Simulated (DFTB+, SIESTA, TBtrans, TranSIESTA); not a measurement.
# Green-function transport: C4 chain between two Al chains (relaxed at zero bias, lead layers held), part 2 of 5

Which level of theory is enough for the transmission of C4 chain between two Al chains (relaxed at zero bias, lead layers held)? The current runs along the third cell vector; the first and last atoms are layers of the leads.

SIESTA 5.4.2, TranSIESTA 5.4.2, TBtrans 5.4.2, DFTB+ 25.1 and DFTB+ 25.1, with a numpy script; PBE, numerical atomic orbitals (DZP), PseudoDojo norm-conserving files converted to PSML; other levels are named step by step (the session's first sound run).

So far. Step 2 (Relaxing the channel): The path lists 6 of the run's 7 geometries; the energy of the last one is missing from the table. From the first geometry to the last the energy changes by -0.323 eV. Step 3 (The electrode): SIESTA lists orbital radii in bohr. The longest on the lead's atoms, 7.97 bohr, is 4.22 Å, so two such orbitals overlap up to 8.43 Å; the nearest atoms of layers two apart are 12.00 Å apart. The projectors of the pseudopotentials let the Hamiltonian reach a little farther than the overlap.

### 4. The junction at zero bias, case PBE, DZP

This step: PBE, numerical atomic orbitals (DZP), PseudoDojo norm-conserving files converted to PSML; open system by non-equilibrium Green functions (TranSIESTA 5.4.2).

System of this step: C4 chain between two Al chains as built, then relaxed. The cell holds 16 atoms: 12 Al and 4 C. Cell: a = 9.000 Å, b = 9.000 Å, c = 33.711 Å, α = 90.0°, β = 90.0°, γ = 90.0°. Regions: left electrode layer, 4 atoms (4 Al); scattering region, 8 atoms (4 Al and 4 C); right electrode layer, 4 atoms (4 Al). Vacuum lies along a and b. The structure's axis is c.

Now the junction itself. A periodic cycle gives a start, then the density is found from Green functions with open boundaries, summed on a complex contour that starts below the deepest valence shell.

Contents of DEV.fdf:

```
SystemLabel DEV
NumberOfAtoms 16
NumberOfSpecies 2
%block ChemicalSpeciesLabel
  1 13 Al
  2 6 C
%endblock ChemicalSpeciesLabel
LatticeConstant 1.0 Ang
%block LatticeVectors
  9.000000 0.000000 0.000000
  0.000000 9.000000 0.000000
  0.000000 0.000000 33.710800
%endblock LatticeVectors
AtomicCoordinatesFormat Ang
%block AtomicCoordinatesAndAtomicSpecies
  4.500000 4.500000 1.200000 1
  4.500000 4.500000 3.600000 1
  4.500000 4.500000 6.000000 1
  4.500000 4.500000 8.400000 1
  4.500000 4.500000 10.742085 1
  4.500000 4.500000 13.093338 1
  4.500000 4.500000 14.914153 2
  4.500000 4.500000 16.184225 2
  4.500000 4.500000 17.526602 2
  4.500000 4.500000 18.796618 2
  4.500000 4.500000 20.617467 1
  4.500000 4.500000 22.968715 1
  4.500000 4.500000 25.310800 1
  4.500000 4.500000 27.710800 1
  4.500000 4.500000 30.110800 1
  4.500000 4.500000 32.510800 1
%endblock AtomicCoordinatesAndAtomicSpecies
XC.Functional GGA
XC.Authors PBE
PAO.BasisSize DZP
PAO.EnergyShift 0.01 Ry
PAO.SplitNorm 0.15
Mesh.Cutoff 250 Ry
ElectronicTemperature 300 K
Spin non-polarized
MaxSCFIterations 200
SCF.MustConverge true
SCF.DM.Tolerance 0.002
SCF.H.Tolerance 0.03 eV
TS.SCF.DM.Tolerance 0.0001
TS.SCF.H.Tolerance 2.205e-04 Ry
SCF.Mixer.Method Pulay
SCF.Mixer.Weight 0.1
SCF.Mixer.History 10
WriteMullikenPop 1
%block kgrid.MonkhorstPack
  1 0 0 0.0
  0 1 0 0.0
  0 0 5 0.0
%endblock kgrid.MonkhorstPack
%block TS.Elecs
  Left
  Right
%endblock TS.Elecs
%block TS.Elec.Left
  HS ELEC.TSHS
  DM-init bulk
  chemical-potential Left
  semi-inf-direction -A3
  electrode-position 1
  bulk true
  Eta 0.0001 eV
  Out-of-core true
  tbt.Out-of-core false
%endblock TS.Elec.Left
%block TS.Elec.Right
  HS ELEC.TSHS
  DM-init bulk
  chemical-potential Right
  semi-inf-direction +A3
  electrode-position end -1
  bulk true
  Eta 0.0001 eV
  Out-of-core true
  tbt.Out-of-core false
%endblock TS.Elec.Right
%block TS.ChemPots
  Left
  Right
%endblock TS.ChemPots
%block TS.ChemPot.Left
  mu V/2
  contour.eq
    begin
      C-Left
      T-Left
    end
%endblock TS.ChemPot.Left
%block TS.Contour.C-Left
  part circle
  from -30.0 eV + V/2 to -10 kT + V/2
  points 25
  method g-legendre
%endblock TS.Contour.C-Left
%block TS.Contour.T-Left
  part tail
  from prev to inf
  points 10
  method g-fermi
%endblock TS.Contour.T-Left
%block TS.ChemPot.Right
  mu -V/2
  contour.eq
    begin
      C-Right
      T-Right
    end
%endblock TS.ChemPot.Right
%block TS.Contour.C-Right
  part circle
  from -30.0 eV - V/2 to -10 kT - V/2
  points 25
  method g-legendre
%endblock TS.Contour.C-Right
%block TS.Contour.T-Right
  part tail
  from prev to inf
  points 10
  method g-fermi
%endblock TS.Contour.T-Right
TS.Elecs.Neglect.Principal true
TS.Contours.Eq.Pole 2.5 eV
%block TS.Contours.nEq
  neq
%endblock TS.Contours.nEq
%block TS.Contour.nEq.neq
  part line
  from -|V|/2 - 5 kT to |V|/2 + 5 kT
  delta 0.02 eV
  method mid-rule
%endblock TS.Contour.nEq.neq
SaveElectrostaticPotential true
DM.UseSaveDM true
SolutionMethod transiesta
TS.Voltage 0 eV
TS.SCF.dQ.Converge false
TS.Contours.nEq.Eta 0.005 eV
```

The run is started by

```bash
$ OMP_NUM_THREADS=1 mpirun -n 2 siesta DEV.fdf > dzp.scf0.out
```

The program printed:

```text
[set-up: chosen lines alone; mixer, timer, moment and ruler lines and repeats of a warning are left out throughout]
                           *  WELCOME TO SIESTA  *
reinit: Reading from file DEV.fdf
reinit: System Label: DEV
# WARNING: This information might be incomplete!
siesta: System type = chain
initatomlists: Number of atoms, orbitals, and projectors:     16   208   248
redata: Spin configuration                          = none
redata: Mesh Cutoff                                 =   250.0000 Ry
redata: Max. number of SCF Iter                     =      200
Total number of electrons:    52.000000
siesta: k-grid: Number of k-points = 3
ts: Voltage                                         =    0.0000 Volts
ts: Electronic temperature                          =  300.000000 K
ts: Solution method                                 =    BTD
ts:           >> Electrodes <<
ts: >> Left
ts:   Semi-infinite direction for electrode         = negative wrt. E3
ts:   Chemical shift                                =    0.000000 eV
ts:   Electronic temperature                        =  300.000000 K
ts:   Bulk H, S in electrode region                 =    T
ts: >> Right
ts:   Semi-infinite direction for electrode         = positive wrt. E3
ts:   Chemical shift                                =    0.000000 eV
ts:   Electronic temperature                        =  300.000000 K
ts:   Bulk H, S in electrode region                 =    T
ts:            >> Residual contour <<
ts:    Number of poles                              =   16
ts:          >> Equilibrium contour <<
 Left principal cell is perfect!
 Right principal cell is perfect!
Attempting to read DM, EDM from TSDE file... Failed...
Attempting to read DM from file... Failed...
transiesta: Initialization run using siesta
InitMesh: MESH = 90 x 90 x 324 = 2624400
InitMesh: Mesh cutoff (required, used) =   250.000   255.302 Ry
[...]
iscf     Eharris(eV)        E_KS(eV)     FreeEng(eV)     dDmax    Ef(eV) dHmax(eV)
   scf:    1    -1252.112058    -1336.040520    -1336.067883  1.846847 -4.101233 41.886349
   scf:    2    -1129.769192    -1312.815266    -1312.818086  0.222277 -3.241783 42.326901
   scf:    3    -1354.465892    -1374.921943    -1374.928272  0.217902 -4.003351  6.469593
   scf:    4    -1380.169358    -1378.784592    -1378.800741  0.042174 -3.946997  3.686204
   scf:    5    -1369.738812    -1377.410374    -1377.450273  0.114331 -4.013454  9.257751
   scf:    6    -1381.006067    -1379.660598    -1379.698453  0.034431 -3.992175  4.456011
   scf:    7    -1356.915886    -1373.424061    -1373.427090  0.116717 -3.857884 12.818491
   scf:    8    -1378.838220    -1376.320087    -1376.327157  0.022957 -3.889082  9.786911
   scf:    9    -1377.227605    -1376.780617    -1376.788741  0.004216 -3.894591  9.210174
   scf:   10    -1377.743628    -1377.271281    -1377.280896  0.006182 -3.900475  8.598015
   scf:   11    -1376.513362    -1379.659192    -1379.696404  0.108524 -3.989132  3.701979
   scf:   12    -1376.916720    -1378.472954    -1378.510726  0.024247 -4.023313  6.851874
   scf:   13    -1380.852456    -1380.105086    -1380.139748  0.046078 -3.999453  2.133039
   scf:   14    -1379.791328    -1379.959695    -1379.995334  0.007298 -4.002848  2.999957
   scf:   15    -1379.922209    -1380.217993    -1380.247057  0.035413 -3.986781  1.158177
   scf:   16    -1380.195086    -1380.259715    -1380.293062  0.018398 -4.001113  0.327537
   scf:   17    -1380.277073    -1380.271040    -1380.303485  0.003992 -4.003452  0.108386
   scf:   18    -1380.269877    -1380.271967    -1380.303752  0.003195 -4.005234  0.124570
   scf:   19    -1380.270779    -1380.272110    -1380.304357  0.002149 -4.008288  0.047905
   scf:   20    -1380.271999    -1380.272154    -1380.304323  0.000785 -4.011782  0.078657
   scf:   21    -1380.272580    -1380.272494    -1380.304558  0.000594 -4.013620  0.012127
SCF Convergence by DM+H criterion
max |DM_out - DM_in|         :     0.0005935325
max |H_out - H_in|      (eV) :     0.0121268687
SCF cycle converged after 21 iterations
[...]
*  WELCOME TO TRANSIESTA  *
[...]
transiesta: Initializing bulk DM in electrodes.
[...]
transiesta: Charge distribution, target =     52.00000
Total charge                  [Q]  :     52.04269
Device                        [D]  :     26.61707
Left                          [E1] :    10.71247
Left                 / device [C1] :     1.35653
Right                         [E2] :    10.71247
Right                / device [C2] :     1.35663
Other                         [O]  :      1.28753
Excess charge                [dQ]  :  4.26921E-02
ts-q:         D        E1        C1        E2        C2         dQ
ts-q:    26.702    10.712     1.360    10.712     1.352  0.127E+00
[...]
iscf     Eharris(eV)        E_KS(eV)     FreeEng(eV)     dDmax    Ef(eV) dHmax(eV)
ts-scf:    1    -1627.465619    -1627.093759    -1627.093759  0.027841 -4.013620  0.725565
ts-q:    26.333    10.712     1.294    10.712     1.340 -0.321E+00
ts-scf:    2    -1620.923791    -1624.341790    -1624.341790  0.057850 -4.013620  2.702720
ts-q:    26.621    10.712     1.344    10.712     1.341  0.186E-01
ts-scf:    3    -1628.211097    -1626.390889    -1626.390889  0.040275 -4.013620  0.112103
ts-q:    26.641    10.712     1.346    10.712     1.347  0.459E-01
ts-scf:    4    -1626.740948    -1626.567160    -1626.567160  0.005089 -4.013620  0.154264
ts-q:    26.634    10.712     1.346    10.712     1.345  0.385E-01
ts-scf:    5    -1626.491320    -1626.529423    -1626.529423  0.001486 -4.013620  0.113772
ts-q:    26.613    10.712     1.344    10.712     1.345  0.146E-01
ts-scf:    6    -1626.236969    -1626.384057    -1626.384057  0.003309 -4.013620  0.060994
ts-q:    26.621    10.712     1.347    10.712     1.346  0.264E-01
ts-scf:    7    -1626.545197    -1626.464611    -1626.464611  0.002297 -4.013620  0.032249
ts-q:    26.619    10.712     1.346    10.712     1.346  0.233E-01
ts-scf:    8    -1626.422807    -1626.443762    -1626.443762  0.000653 -4.013620  0.006601
ts-q:    26.618    10.712     1.345    10.712     1.345  0.207E-01
ts-scf:    9    -1626.406195    -1626.425022    -1626.425022  0.000728 -4.013620  0.013589
ts-q:    26.621    10.712     1.346    10.712     1.345  0.240E-01
ts-scf:   10    -1626.469290    -1626.447134    -1626.447134  0.000857 -4.013620  0.014399
ts-q:    26.619    10.712     1.345    10.712     1.345  0.213E-01
ts-scf:   11    -1626.410230    -1626.428727    -1626.428727  0.000573 -4.013620  0.006635
ts-q:    26.619    10.712     1.345    10.712     1.345  0.221E-01
ts-scf:   12    -1626.441281    -1626.434994    -1626.434994  0.000188 -4.013620  0.000189
ts-q:    26.619    10.712     1.345    10.712     1.345  0.221E-01
ts-scf:   13    -1626.434565    -1626.434780    -1626.434780  0.000007 -4.013620  0.000129
SCF Convergence by DM+H criterion
max |DM_out - DM_in|         :     0.0000070838
max |H_out - H_in|      (eV) :     0.0001292465
     Q(TS) - Q(dev)          :     0.0221000135
SCF cycle converged after 13 iterations
[...]
siesta: E_KS(eV) =            -1380.4453
[...]
Max    0.271805    constrained
[...]
Max    0.064232    constrained
[...]
transiesta: Charge distribution, target =     52.00000
Total charge                  [Q]  :     52.02210
Device                        [D]  :     26.61939
Left                          [E1] :    10.71247
Left                 / device [C1] :     1.34512
Right                         [E2] :    10.71247
Right                / device [C2] :     1.34512
Other                         [O]  :      1.28753
Excess charge                [dQ]  :  2.21000E-02
[...]
siesta: Final energy (eV):
siesta:  Band Struct. =    -445.315201
siesta:       Kinetic =     672.856077
siesta:       Hartree =    1422.566297
siesta:         Edftu =       0.000000
siesta:       Eso     =       0.000000
siesta:    Ext. field =       0.000000
siesta:         Exch. =    -492.476315
siesta:         Corr. =     -56.645658
siesta:     Bulk bias =       0.000000
siesta:   Exch.-corr. =    -549.121973
siesta:  Ion-electron =   -3406.270936
siesta:       Ion-ion =     479.525222
siesta:       Ekinion =       0.000000
siesta: D3 dispersion =       0.000000
siesta:         Total =   -1380.445313
ts:         E-dN  =       0.000000
ts:     Band Stru =    -289.127404
ts:       Kinetic =     518.070283
ts:      Ion-elec =   -3497.474609
ts:         Total =   -1626.434780
siesta:         Fermi =      -4.013620
siesta: Atomic forces (eV/Ang):
siesta:      1    0.000000    0.000000   -0.003718
siesta:      2   -0.000000   -0.000000   -0.010661
siesta:      3   -0.000000    0.000000    0.013855
siesta:      4   -0.000000   -0.000000   -0.271801
siesta:      5    0.000000    0.000000   -0.064217
siesta:      6   -0.000000   -0.000000   -0.003057
siesta:      7    0.000000    0.000000    0.023031
siesta:      8   -0.000000   -0.000000   -0.002179
siesta:      9   -0.000000    0.000000   -0.002495
siesta:     10    0.000000    0.000000   -0.017655
siesta:     11    0.000000    0.000000    0.002352
siesta:     12    0.000000    0.000000    0.064232
siesta:     13    0.000000    0.000000    0.271805
siesta:     14    0.000000   -0.000000   -0.013860
siesta:     15    0.000000    0.000000    0.010665
siesta:     16   -0.000000   -0.000000    0.003721
siesta: ----------------------------------------
siesta:    Tot   -0.000000    0.000000    0.000019
[...]
WARNING: BASIS_ENTHALPY and BASIS_HARRIS_ENTHALPY files are deprecated. They will be removed in future releases.
[...]
Mulliken Atomic Populations:
Atom #   charge [q] valence [e]  Species
     1     0.000000    3.000000  Al
     2     0.000002    2.999998  Al
     3     0.001371    2.998629  Al
     4    -0.030167    3.030167  Al
     5    -0.068654    3.068654  Al
     6    -0.091182    3.091182  Al
     7     0.081698    3.918302  C
     8     0.095885    3.904115  C
     9     0.095882    3.904118  C
    10     0.081685    3.918315  C
    11    -0.091171    3.091171  Al
    12    -0.068653    3.068653  Al
    13    -0.030167    3.030167  Al
    14     0.001370    2.998630  Al
    15     0.000002    2.999998  Al
    16    -0.000000    3.000000  Al
--------------------
 Total    -0.022100
[...]
dhscf: Vacuum level (max, mean) =    0.190687   -0.039126 eV
[...]
Job completed
Job completed
```

The job ended after 63 s (2 MPI ranks of AMD EPYC 7R13 (Zen 3), shared host; peak memory 0.83 GiB).

Numbers from this step:

```
orbitals                         : 208
excess charge of the open region : 0.0221 e
```

The open region is not held to a fixed charge; it ends 0.022 electron over neutrality, which is small.

[end of part 2 of 5]

[Logs are printed without paths, hosts, clocks, repeated set-up lines and the standing remarks that a program may print on its own settings, such as how far it seeks lower states.]

[Hosts, paths, dates, database ids (printed as entryN), source tags and the programs' standing remarks are cut or masked in the printed files.]

[The hand estimate by Mott's formula is printed only where it lies within 25 % of the full integral.]
